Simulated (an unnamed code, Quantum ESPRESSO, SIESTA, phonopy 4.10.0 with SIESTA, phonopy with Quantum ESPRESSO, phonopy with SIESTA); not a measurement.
# CsSnH3 (Pm-3m): converging finite-displacement phonons, part 2 of 3

Which setting is enough for the force constants of CsSnH3 (Pm-3m)?

Quantum ESPRESSO 7.5; DFT PBE, plane waves, GBRV ultrasoft pseudopotentials (first level; the others are named where they enter).

So far, highest optical zone-centre mode (no LO-TO term) (cm⁻¹): step 5 (from forces to phonons, Quantum ESPRESSO PBE (own cell)) 612.

The structure was built from a prototype and need not be the compound's stable phase.

### 7. From forces to phonons, shift 0.02 Å

Level of this step: DFT PBE, numerical atomic orbitals (SZP), PseudoDojo norm-conserving pseudopotentials converted to PSML (phonopy 4.10.0 with SIESTA).

File phonons.py:

```python
import numpy as np
import phonopy

ph = phonopy.load('phonopy_disp.yaml', produce_fc=False, is_nac=False)
f = np.load('forces.npy')
ph.forces = f - f.mean(axis=1, keepdims=True)
ph.produce_force_constants()
ph.symmetrize_force_constants()
ph.run_qpoints([[0, 0, 0]])
print('THz', np.round(ph.qpoints.frequencies[0], 3))
ph.set_irreps([0, 0, 0], degeneracy_tolerance=0.05)
ph.show_irreps()
```

Run with:

```bash
$ python phonons.py
```

The log of the run:

```text
THz [-33.672 -33.672 -33.672  -0.      0.      0.      2.898   2.898   2.898
  19.324  19.324  19.324  19.98   19.98   19.98 ]

-------------------------------
  Irreducible representations
-------------------------------
q-point: [0. 0. 0.]
Point group: m-3m
Point group at q-point: m-3m

Original rotation matrices:

     1         2         3         4         5         6
 --------  --------  --------  --------  --------  --------
  1  0  0  -1  0  0   0 -1  0   0  1  0  -1  0  0   1  0  0
  0  1  0   0 -1  0   1  0  0  -1  0  0   0 -1  0   0  1  0
  0  0  1   0  0 -1   0  0  1   0  0 -1   0  0  1   0  0 -1

     7         8         9        10        11        12
 --------  --------  --------  --------  --------  --------
[...]
13        14        15        16        17        18
 --------  --------  --------  --------  --------  --------
[...]
37        38        39        40        41        42
[...]
43        44        45        46        47        48
[...]
Transformation matrix:

 1.000  0.000  0.000
[...]
C2        sgd       C3        S6        C4        S4
[...]
C3        S6        C2        sgd       C3        S6
[...]
C4        S4        C3        S6        C4        S4
[...]
C3        S6        C2        sgd       C3        S6
 --------  --------  --------  --------  --------  --------
[...]
C2        sgd       C3        S6        C4        S4
 --------  --------  --------  --------  --------  --------
[...]
0  0 -1   0  0  1   0  0 -1   0  0  1   0  0 -1   0  0  1
  0 -1  0   0  1  0  -1  0  0   1  0  0   0  1  0   0 -1  0

Character table:

  1 ( -33.672): T1u
    ( 3,   0.0) ( 3, 180.0) ( 1,   0.0) ( 1, 180.0) ( 1, 180.0) ( 1,   0.0)
    ( 1,   0.0) ( 1, 180.0) ( 1, 180.0) ( 1,   0.0) ( 1, 180.0) ( 1,   0.0)
    ( 1, 180.0) ( 1,   0.0) ( 1, 180.0) ( 1,   0.0) ( 0,   0.0) ( 0,   0.0)
[...]
4 (  -0.000): T1u
[...]
7 (   2.898): T1u
[...]
10 (  19.324): T2u
[...]
13 (  19.980): T1u
[...]
( 0,   0.0) ( 0,   0.0) ( 1, 180.0) ( 1,   0.0) ( 0,   0.0) ( 0,   0.0)
    ( 1, 180.0) ( 1,   0.0) ( 0,   0.0) ( 0,   0.0) ( 1,   0.0) ( 1, 180.0)
```

The highest optical mode goes from 612 cm⁻¹ in the first run to 666 cm⁻¹ in the same cell.

### 8. The two compared: Quantum ESPRESSO PBE GBRV ultrasoft 40 (own cell) and SIESTA PBE SZP, shift 0.02 A

Both runs label their modes, so like is set beside like.

Worked out from the results:

```yaml
root_mean_square_difference: 59.97 cm⁻¹
largest_difference: 91.94 cm⁻¹
```

Optical modes, paired by symmetry label. Frequencies side by side, by row:

```tsv
q (reciprocal lattice)	mode	Quantum ESPRESSO PBE GBRV ultrasoft 40 (own cell) (cm⁻¹)	SIESTA PBE SZP, shift 0.02 A (cm⁻¹)
0 0 0	1	-1215	-1123
0 0 0	2	-1215	-1123
0 0 0	3	-1215	-1123
0 0 0	7	81.38	96.65
0 0 0	8	81.38	96.65
0 0 0	9	81.38	96.65
0 0 0	10	592	644.6
0 0 0	11	592	644.6
0 0 0	12	592	644.6
0 0 0	13	612.3	666.5
0 0 0	14	612.3	666.5
0 0 0	15	612.3	666.5
```

The largest difference on the solved modes is 91.9 cm⁻¹, 7.6 % of the first level's largest frequency in size, on a mode that goes from 1215i to 1123i cm⁻¹.

### 9. Forces on displaced atoms, shift 0.001 Å

File forces.py:

```python
import os
import numpy as np
from ase.io import read, write
from ase.units import Rydberg
from ase.calculators.siesta import Siesta
from ase.calculators.siesta.parameters import Species
from glob import glob

def calculator(label):
    return Siesta(label='siesta', directory=label, command='mpirun -n 2 siesta < PREFIX.fdf > PREFIX.out', xc='PBE', basis_set='SZP',
                  energy_shift=0.002 * Rydberg, mesh_cutoff=800 * Rydberg, spin='non-polarized', pseudo_path=os.path.abspath('pseudo'), symlink_pseudos=True,
                  species=[Species(symbol=e, basis_set='SZP', pseudopotential=e + '.psml') for e in ['Cs', 'Sn', 'H']],
                  fdf_arguments={'kgrid.MonkhorstPack': ['8 0 0 0.0', '0 8 0 0.0', '0 0 8 0.0'], 'SCF.DM.Tolerance': 1e-6, 'MaxSCFIterations': 200, 'SCF.MustConverge': True,
                                 'ElectronicTemperature': '0.1 eV', 'SCF.Mixer.Weight': 0.2, 'SCF.Mixer.History': 8, 'Diag.ParallelOverK': True,
                                 'Grid.CellSampling': ['0.5 0.5 0.0', '0.5 0.0 0.5', '0.0 0.5 0.5']})

forces = []
for name in sorted(glob('POSCAR-*')):
    atoms = read(name, format='vasp')
    atoms.calc = calculator(name.replace('POSCAR', 'disp'))
    forces.append(atoms.get_forces())
    print(name, 'energy', round(atoms.get_potential_energy(), 6), 'eV  largest force', round(float(abs(forces[-1]).max()), 5), 'eV/A', flush=True)
np.save('forces.npy', np.array(forces))
```

File POSCAR:

```
Cs Sn H 
 1.0000000000000000
     4.4834602000000014    0.0000000000000000    0.0000000000000000
     0.0000000000000000    4.4834602000000014    0.0000000000000000
     0.0000000000000000    0.0000000000000000    4.4834602000000014
 Cs  Sn  H  
   1   1   3
Direct
  0.0000000000000000  0.0000000000000000  0.0000000000000000
  0.5000000000000000  0.5000000000000000  0.5000000000000000
  0.5000000000000000  0.5000000000000000  0.0000000000000000
  0.5000000000000000  0.0000000000000000  0.5000000000000000
  0.0000000000000000  0.5000000000000000  0.5000000000000000
```

File displace.py:

```python
import phonopy
from phonopy.interface.calculator import read_crystal_structure, write_supercells_with_displacements

cell, info = read_crystal_structure('POSCAR', interface_mode='vasp')
ph = phonopy.Phonopy(cell, supercell_matrix=[1, 1, 1], primitive_matrix='P')
ph.generate_displacements(distance=0.001)
write_supercells_with_displacements('vasp', ph.supercell, ph.supercells_with_displacements)
ph.save('phonopy_disp.yaml')
print(len(ph.supercells_with_displacements), 'displaced supercells of', len(ph.supercell), 'atoms')
```

Run with:

```bash
$ python displace.py
$ python forces.py
```

The log of the run:

```text
POSCAR-001 energy -2826.892618 eV  largest force 0.00249 eV/A
POSCAR-002 energy -2826.892619 eV  largest force 0.00341 eV/A
POSCAR-003 energy -2826.89262 eV  largest force 0.00329 eV/A
```

The largest force components lie between 0.0025 and 0.0034 eV/Å; forces this small want a tight SCF.

### 10. From forces to phonons, shift 0.001 Å

phonons.py is that of step 7.

Run with:

```bash
$ python phonons.py
```

The log of the run:

```text
THz [-33.793 -33.793 -33.793  -0.      0.      0.      2.899   2.899   2.899
  19.338  19.338  19.338  19.978  19.978  19.978]

-------------------------------
  Irreducible representations
-------------------------------
q-point: [0. 0. 0.]
Point group: m-3m
Point group at q-point: m-3m

Original rotation matrices:

     1         2         3         4         5         6
 --------  --------  --------  --------  --------  --------
  1  0  0  -1  0  0   0 -1  0   0  1  0  -1  0  0   1  0  0
  0  1  0   0 -1  0   1  0  0  -1  0  0   0 -1  0   0  1  0
  0  0  1   0  0 -1   0  0  1   0  0 -1   0  0  1   0  0 -1

     7         8         9        10        11        12
 --------  --------  --------  --------  --------  --------
[...]
13        14        15        16        17        18
 --------  --------  --------  --------  --------  --------
[...]
37        38        39        40        41        42
[...]
43        44        45        46        47        48
[...]
Transformation matrix:

 1.000  0.000  0.000
[...]
C2        sgd       C3        S6        C4        S4
[...]
C3        S6        C2        sgd       C3        S6
[...]
C4        S4        C3        S6        C4        S4
[...]
C3        S6        C2        sgd       C3        S6
 --------  --------  --------  --------  --------  --------
[...]
C2        sgd       C3        S6        C4        S4
 --------  --------  --------  --------  --------  --------
[...]
0  0 -1   0  0  1   0  0 -1   0  0  1   0  0 -1   0  0  1
  0 -1  0   0  1  0  -1  0  0   1  0  0   0  1  0   0 -1  0

Character table:

  1 ( -33.793): T1u
    ( 3,   0.0) ( 3, 180.0) ( 1,   0.0) ( 1, 180.0) ( 1, 180.0) ( 1,   0.0)
    ( 1,   0.0) ( 1, 180.0) ( 1, 180.0) ( 1,   0.0) ( 1, 180.0) ( 1,   0.0)
    ( 1, 180.0) ( 1,   0.0) ( 1, 180.0) ( 1,   0.0) ( 0,   0.0) ( 0,   0.0)
[...]
4 (  -0.000): T1u
[...]
7 (   2.899): T1u
[...]
10 (  19.338): T2u
[...]
13 (  19.978): T1u
[...]
( 0,   0.0) ( 0,   0.0) ( 1, 180.0) ( 1,   0.0) ( 0,   0.0) ( 0,   0.0)
    ( 1, 180.0) ( 1,   0.0) ( 0,   0.0) ( 0,   0.0) ( 1,   0.0) ( 1, 180.0)
```

The highest optical mode goes from 612 cm⁻¹ in the first run to 666 cm⁻¹ in the same cell.

### 11. The two compared: Quantum ESPRESSO PBE GBRV ultrasoft 40 (own cell) and SIESTA PBE SZP, shift 0.001 A

Numbers from this step:

```yaml
root_mean_square_difference: 58.52 cm⁻¹
largest_difference: 87.88 cm⁻¹
```

Optical modes, paired by symmetry label. Frequencies side by side, by row:

```tsv
q (reciprocal lattice)	mode	Quantum ESPRESSO PBE GBRV ultrasoft 40 (own cell) (cm⁻¹)	SIESTA PBE SZP, shift 0.001 A (cm⁻¹)
0 0 0	1	-1215	-1127
0 0 0	2	-1215	-1127
0 0 0	3	-1215	-1127
0 0 0	7	81.38	96.69
0 0 0	8	81.38	96.69
0 0 0	9	81.38	96.69
0 0 0	10	592	645
0 0 0	11	592	645
0 0 0	12	592	645
0 0 0	13	612.3	666.4
0 0 0	14	612.3	666.4
0 0 0	15	612.3	666.4
```

The largest difference on the solved modes is 87.9 cm⁻¹, 7.2 % of the first level's largest frequency in size, on a mode that goes from 1215i to 1127i cm⁻¹.

### 12. Displaced cells, shift 0.005 Å

forces.py is that of step 9.

POSCAR is that of step 9.

displace.py, as its differences from that of step 9:

```diff
@@ -5,3 +5,3 @@
 ph = phonopy.Phonopy(cell, supercell_matrix=[1, 1, 1], primitive_matrix='P')
-ph.generate_displacements(distance=0.001)
+ph.generate_displacements(distance=0.005)
 write_supercells_with_displacements('vasp', ph.supercell, ph.supercells_with_displacements)
```

Run with:

```bash
$ python displace.py
$ python forces.py
```

The log of the run:

```text
POSCAR-001 energy -2826.892589 eV  largest force 0.01237 eV/A
POSCAR-002 energy -2826.892609 eV  largest force 0.01704 eV/A
POSCAR-003 energy -2826.892642 eV  largest force 0.01648 eV/A
```

The largest force components lie between 0.012 and 0.017 eV/Å.

### 13. Force constants by phonopy, shift 0.005 Å

phonons.py is that of step 10.

Run with:

```bash
$ python phonons.py
```

The log of the run:

```text
THz [-33.817 -33.817 -33.817  -0.      0.      0.      2.897   2.897   2.897
  19.296  19.296  19.296  19.97   19.97   19.97 ]

-------------------------------
  Irreducible representations
-------------------------------
q-point: [0. 0. 0.]
Point group: m-3m
Point group at q-point: m-3m

Original rotation matrices:

     1         2         3         4         5         6
 --------  --------  --------  --------  --------  --------
  1  0  0  -1  0  0   0 -1  0   0  1  0  -1  0  0   1  0  0
  0  1  0   0 -1  0   1  0  0  -1  0  0   0 -1  0   0  1  0
  0  0  1   0  0 -1   0  0  1   0  0 -1   0  0  1   0  0 -1

     7         8         9        10        11        12
 --------  --------  --------  --------  --------  --------
[...]
13        14        15        16        17        18
 --------  --------  --------  --------  --------  --------
[...]
37        38        39        40        41        42
[...]
43        44        45        46        47        48
[...]
Transformation matrix:

 1.000  0.000  0.000
[...]
C2        sgd       C3        S6        C4        S4
[...]
C3        S6        C2        sgd       C3        S6
[...]
C4        S4        C3        S6        C4        S4
[...]
C3        S6        C2        sgd       C3        S6
 --------  --------  --------  --------  --------  --------
[...]
C2        sgd       C3        S6        C4        S4
 --------  --------  --------  --------  --------  --------
[...]
0  0 -1   0  0  1   0  0 -1   0  0  1   0  0 -1   0  0  1
  0 -1  0   0  1  0  -1  0  0   1  0  0   0  1  0   0 -1  0

Character table:

  1 ( -33.817): T1u
    ( 3,   0.0) ( 3, 180.0) ( 1,   0.0) ( 1, 180.0) ( 1, 180.0) ( 1,   0.0)
    ( 1,   0.0) ( 1, 180.0) ( 1, 180.0) ( 1,   0.0) ( 1, 180.0) ( 1,   0.0)
    ( 1, 180.0) ( 1,   0.0) ( 1, 180.0) ( 1,   0.0) ( 0,   0.0) ( 0,   0.0)
[...]
4 (  -0.000): T1u
[...]
7 (   2.897): T1u
[...]
10 (  19.296): T2u
[...]
13 (  19.970): T1u
[...]
( 0,   0.0) ( 0,   0.0) ( 1, 180.0) ( 1,   0.0) ( 0,   0.0) ( 0,   0.0)
    ( 1, 180.0) ( 1,   0.0) ( 0,   0.0) ( 0,   0.0) ( 1,   0.0) ( 1, 180.0)
```

The highest optical mode goes from 612 cm⁻¹ in the first run to 666 cm⁻¹ in the same cell.

### 14. Side by side: Quantum ESPRESSO PBE GBRV ultrasoft 40 (own cell) and SIESTA PBE SZP, shift 0.005 A

Worked out from the results:

```yaml
root_mean_square_difference: 57.84 cm⁻¹
largest_difference: 87.08 cm⁻¹
```

Optical modes, paired by symmetry label. Frequencies side by side, by row:

```tsv
q (reciprocal lattice)	mode	Quantum ESPRESSO PBE GBRV ultrasoft 40 (own cell) (cm⁻¹)	SIESTA PBE SZP, shift 0.005 A (cm⁻¹)
0 0 0	1	-1215	-1128
0 0 0	2	-1215	-1128
0 0 0	3	-1215	-1128
0 0 0	7	81.38	96.64
0 0 0	8	81.38	96.64
0 0 0	9	81.38	96.64
0 0 0	10	592	643.6
0 0 0	11	592	643.6
0 0 0	12	592	643.6
0 0 0	13	612.3	666.1
0 0 0	14	612.3	666.1
0 0 0	15	612.3	666.1
```

The largest difference on the solved modes is 87.1 cm⁻¹, 7.2 % of the first level's largest frequency in size, on a mode that goes from 1215i to 1128i cm⁻¹.

### 15. Forces on displaced atoms, shift 0.05 Å

forces.py is that of step 12.

POSCAR is that of step 12.

displace.py, as its differences from that of step 12:

```diff
@@ -5,3 +5,3 @@
 ph = phonopy.Phonopy(cell, supercell_matrix=[1, 1, 1], primitive_matrix='P')
-ph.generate_displacements(distance=0.005)
+ph.generate_displacements(distance=0.05)
 write_supercells_with_displacements('vasp', ph.supercell, ph.supercells_with_displacements)
```

Run with:

```bash
$ python displace.py
$ python forces.py
```

The log of the run:

```text
POSCAR-001 energy -2826.889518 eV  largest force 0.12709 eV/A
POSCAR-002 energy -2826.891288 eV  largest force 0.1576 eV/A
POSCAR-003 energy -2826.894874 eV  largest force 0.15818 eV/A
```

The largest force components lie between 0.13 and 0.16 eV/Å.

### 16. Force constants by phonopy, shift 0.05 Å

phonons.py is that of step 13.

Run with:

```bash
$ python phonons.py
```

The log of the run:

```text
THz [-33.092 -33.092 -33.092  -0.     -0.      0.      2.955   2.955   2.955
  19.392  19.392  19.392  20.066  20.066  20.066]

-------------------------------
  Irreducible representations
-------------------------------
q-point: [0. 0. 0.]
Point group: m-3m
Point group at q-point: m-3m

Original rotation matrices:

     1         2         3         4         5         6
 --------  --------  --------  --------  --------  --------
  1  0  0  -1  0  0   0 -1  0   0  1  0  -1  0  0   1  0  0
  0  1  0   0 -1  0   1  0  0  -1  0  0   0 -1  0   0  1  0
  0  0  1   0  0 -1   0  0  1   0  0 -1   0  0  1   0  0 -1

     7         8         9        10        11        12
 --------  --------  --------  --------  --------  --------
[...]
13        14        15        16        17        18
 --------  --------  --------  --------  --------  --------
[...]
37        38        39        40        41        42
[...]
43        44        45        46        47        48
[...]
Transformation matrix:

 1.000  0.000  0.000
[...]
C2        sgd       C3        S6        C4        S4
[...]
C3        S6        C2        sgd       C3        S6
[...]
C4        S4        C3        S6        C4        S4
[...]
C3        S6        C2        sgd       C3        S6
 --------  --------  --------  --------  --------  --------
[...]
C2        sgd       C3        S6        C4        S4
 --------  --------  --------  --------  --------  --------
[...]
0  0 -1   0  0  1   0  0 -1   0  0  1   0  0 -1   0  0  1
  0 -1  0   0  1  0  -1  0  0   1  0  0   0  1  0   0 -1  0

Character table:

  1 ( -33.092): T1u
    ( 3,   0.0) ( 3, 180.0) ( 1,   0.0) ( 1, 180.0) ( 1, 180.0) ( 1,   0.0)
    ( 1,   0.0) ( 1, 180.0) ( 1, 180.0) ( 1,   0.0) ( 1, 180.0) ( 1,   0.0)
    ( 1, 180.0) ( 1,   0.0) ( 1, 180.0) ( 1,   0.0) ( 0,   0.0) ( 0,   0.0)
[...]
4 (  -0.000): T1u
[...]
7 (   2.955): T1u
[...]
10 (  19.392): T2u
[...]
13 (  20.066): T1u
[...]
( 0,   0.0) ( 0,   0.0) ( 1, 180.0) ( 1,   0.0) ( 0,   0.0) ( 0,   0.0)
    ( 1, 180.0) ( 1,   0.0) ( 0,   0.0) ( 0,   0.0) ( 1,   0.0) ( 1, 180.0)
```

The highest optical mode goes from 612 cm⁻¹ in the first run to 669 cm⁻¹ in the same cell.

### 17. The two compared: Quantum ESPRESSO PBE GBRV ultrasoft 40 (own cell) and SIESTA PBE SZP, shift 0.05 A

Numbers from this step:

```yaml
root_mean_square_difference: 68.82 cm⁻¹
largest_difference: 111.3 cm⁻¹
```

Optical modes, paired by symmetry label. Frequencies side by side, by row:

```tsv
q (reciprocal lattice)	mode	Quantum ESPRESSO PBE GBRV ultrasoft 40 (own cell) (cm⁻¹)	SIESTA PBE SZP, shift 0.05 A (cm⁻¹)
0 0 0	1	-1215	-1104
0 0 0	2	-1215	-1104
0 0 0	3	-1215	-1104
0 0 0	7	81.38	98.58
0 0 0	8	81.38	98.58
0 0 0	9	81.38	98.58
0 0 0	10	592	646.8
0 0 0	11	592	646.8
0 0 0	12	592	646.8
0 0 0	13	612.3	669.3
0 0 0	14	612.3	669.3
0 0 0	15	612.3	669.3
```

The largest difference on the solved modes is 111.3 cm⁻¹, 9.2 % of the first level's largest frequency in size, on a mode that goes from 1215i to 1104i cm⁻¹.

### 18. Displaced cells, shift 0.1 Å

forces.py is that of step 15.

POSCAR is that of step 15.

displace.py, as its differences from that of step 15:

```diff
@@ -5,3 +5,3 @@
 ph = phonopy.Phonopy(cell, supercell_matrix=[1, 1, 1], primitive_matrix='P')
-ph.generate_displacements(distance=0.05)
+ph.generate_displacements(distance=0.1)
 write_supercells_with_displacements('vasp', ph.supercell, ph.supercells_with_displacements)
```

Run with:

```bash
$ python displace.py
$ python forces.py
```

The log of the run:

```text
POSCAR-001 energy -2826.879893 eV  largest force 0.2573 eV/A
POSCAR-002 energy -2826.885906 eV  largest force 0.27582 eV/A
POSCAR-003 energy -2826.901141 eV  largest force 0.29743 eV/A
```

The largest force components lie between 0.26 and 0.30 eV/Å.

### 19. From forces to phonons, shift 0.1 Å

phonons.py is that of step 16.

Run with:

```bash
$ python phonons.py
```

The log of the run:

```text
THz [-31.994 -31.994 -31.994   0.      0.      0.      2.98    2.98    2.98
  19.473  19.473  19.473  20.135  20.135  20.135]

-------------------------------
  Irreducible representations
-------------------------------
q-point: [0. 0. 0.]
Point group: m-3m
Point group at q-point: m-3m

Original rotation matrices:

     1         2         3         4         5         6
 --------  --------  --------  --------  --------  --------
  1  0  0  -1  0  0   0 -1  0   0  1  0  -1  0  0   1  0  0
  0  1  0   0 -1  0   1  0  0  -1  0  0   0 -1  0   0  1  0
  0  0  1   0  0 -1   0  0  1   0  0 -1   0  0  1   0  0 -1

     7         8         9        10        11        12
 --------  --------  --------  --------  --------  --------
[...]
13        14        15        16        17        18
 --------  --------  --------  --------  --------  --------
[...]
37        38        39        40        41        42
[...]
43        44        45        46        47        48
[...]
Transformation matrix:

 1.000  0.000  0.000
[...]
C2        sgd       C3        S6        C4        S4
[...]
C3        S6        C2        sgd       C3        S6
[...]
C4        S4        C3        S6        C4        S4
[...]
C3        S6        C2        sgd       C3        S6
 --------  --------  --------  --------  --------  --------
[...]
C2        sgd       C3        S6        C4        S4
 --------  --------  --------  --------  --------  --------
[...]
0  0 -1   0  0  1   0  0 -1   0  0  1   0  0 -1   0  0  1
  0 -1  0   0  1  0  -1  0  0   1  0  0   0  1  0   0 -1  0

Character table:

  1 ( -31.994): T1u
    ( 3,   0.0) ( 3, 180.0) ( 1,   0.0) ( 1, 180.0) ( 1, 180.0) ( 1,   0.0)
    ( 1,   0.0) ( 1, 180.0) ( 1, 180.0) ( 1,   0.0) ( 1, 180.0) ( 1,   0.0)
    ( 1, 180.0) ( 1,   0.0) ( 1, 180.0) ( 1,   0.0) ( 0,   0.0) ( 0,   0.0)
[...]
4 (  -0.000): T1u
[...]
7 (   2.980): T1u
[...]
10 (  19.473): T2u
[...]
13 (  20.135): T1u
[...]
( 0,   0.0) ( 0,   0.0) ( 1, 180.0) ( 1,   0.0) ( 0,   0.0) ( 0,   0.0)
    ( 1, 180.0) ( 1,   0.0) ( 0,   0.0) ( 0,   0.0) ( 1,   0.0) ( 1, 180.0)
```

The highest optical mode goes from 612 cm⁻¹ in the first run to 672 cm⁻¹ in the same cell.

### 20. The two compared: Quantum ESPRESSO PBE GBRV ultrasoft 40 (own cell) and SIESTA PBE SZP, shift 0.1 A

Worked out from the results:

| Property | Result |
| --- | --- |
| root-mean-square difference | 85.2 cm⁻¹ |
| largest difference | 147.9 cm⁻¹ |

Optical modes, paired by symmetry label. Frequencies side by side, by row:

```tsv
q (reciprocal lattice)	mode	Quantum ESPRESSO PBE GBRV ultrasoft 40 (own cell) (cm⁻¹)	SIESTA PBE SZP, shift 0.1 A (cm⁻¹)
0 0 0	1	-1215	-1067
0 0 0	2	-1215	-1067
0 0 0	3	-1215	-1067
0 0 0	7	81.38	99.41
0 0 0	8	81.38	99.41
0 0 0	9	81.38	99.41
0 0 0	10	592	649.6
0 0 0	11	592	649.6
0 0 0	12	592	649.6
0 0 0	13	612.3	671.6
0 0 0	14	612.3	671.6
0 0 0	15	612.3	671.6
```

The largest difference on the solved modes is 147.9 cm⁻¹, 12 % of the first level's largest frequency in size, on a mode that goes from 1215i to 1067i cm⁻¹.

(Part 2 of 3 ends here.)

[Host names and launcher messages were left out of these logs when they were recorded.]

[Logs are printed without paths, hosts, clocks, repeated set-up lines and the standing remarks that a program may print on its own settings, such as how far it seeks lower states.]

[Hosts, paths, dates, database ids (printed as entryN), source tags and the programs' standing remarks are cut or masked in the printed files.]
